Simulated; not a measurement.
Consider MoS2/WS2 (heterobilayer).

The cell holds 6 atoms: 1 Mo, 4 S and 1 W. Cell: a = 3.119 Å, b = 3.119 Å, c = 41.100 Å, α = 90.0°, β = 90.0°, γ = 120.0°. Regions: layer 1 (MoS2), 3 atoms (1 Mo and 2 S); layer 2 (WS2), 3 atoms (1 W and 2 S). Vacuum lies along c.

```xyz
6
Lattice="3.1189 0.0000 0.0000 -1.5595 2.7011 0.0000 0.0000 0.0000 41.1000" Properties=species:S:1:pos:R:3
Mo    0.0000    1.8007   17.6289
S     1.5595    0.9004   19.1872
S     1.5595    0.9004   16.0657
W     1.5595    0.9004   23.4613
S     0.0000    0.0000   25.0343
S     0.0000    0.0000   21.8895
```

The structure was relaxed with PBEsol-D3(BJ). The runs that relaxed it are not among those shown. Spin-orbit coupling is left out unless a run names it. PAW set soft_2, made with PBE.

Gaps computed with an electronic-structure code without a self-energy: PBEsol 1.11 eV and HSE06 1.66 eV.

What gap should G0W0 on PBEsol give (9×9×1 mesh, 671 empty bands, screening to 90 eV, default PAW files)?

About 1.73 eV: on its mesh the run moves the gap from 1.18 eV by +0.62 eV, and the mesh misses the edges by 0.08 eV. Among the scalar-relativistic levels given, HSE06 is nearest (−0.07 eV). Bands and cutoff are finite, so the gap is not at the basis limit. The miss can reach some tenths of an eV and take either sign; the mesh is an error of its own. The mesh in the plane is coarse for a sheet; gap and any exciton binding can still move on denser ones. The many-body steps are scalar-relativistic: spin-orbit coupling is not in them.

What the underlying runs cost (MoWS4, 6 atoms, k-mesh 9×9×1, cutoff 420 eV), all on 1 × NVIDIA H100 80GB HBM3 (shared by up to 6 runs) with 3 threads of AMD EPYC 7R13 (Zen 3), shared host:

| run | level | empty bands | screening cutoff | frequencies | wall time |
| --- | --- | --- | --- | --- | --- |
| SCF and bands | PBEsol | – | – | – | 6.6 s |
| G0W0 | PBEsol | 671 | 90 eV | contour deformation | 80 s |
| SCF and bands | HSE06 | – | – | – | 36 s |

[Paths, hosts, dates, memory and timing lines, banners, echoed tables and standing remarks are left out of the program output.]

[Logs are printed without paths, hosts, clocks, repeated set-up lines and the standing remarks that a program may print on its own settings, such as how far it seeks lower states.]

[Runs of the session that timed out or met a known fault of the program may be left out.]

[Cells called generated may have been cut or substituted from an entry of the Crystallography Open Database or the Materials Project.]

[Hosts, paths, dates, database ids (printed as entryN), source tags and the programs' standing remarks are cut or masked in the printed files.]
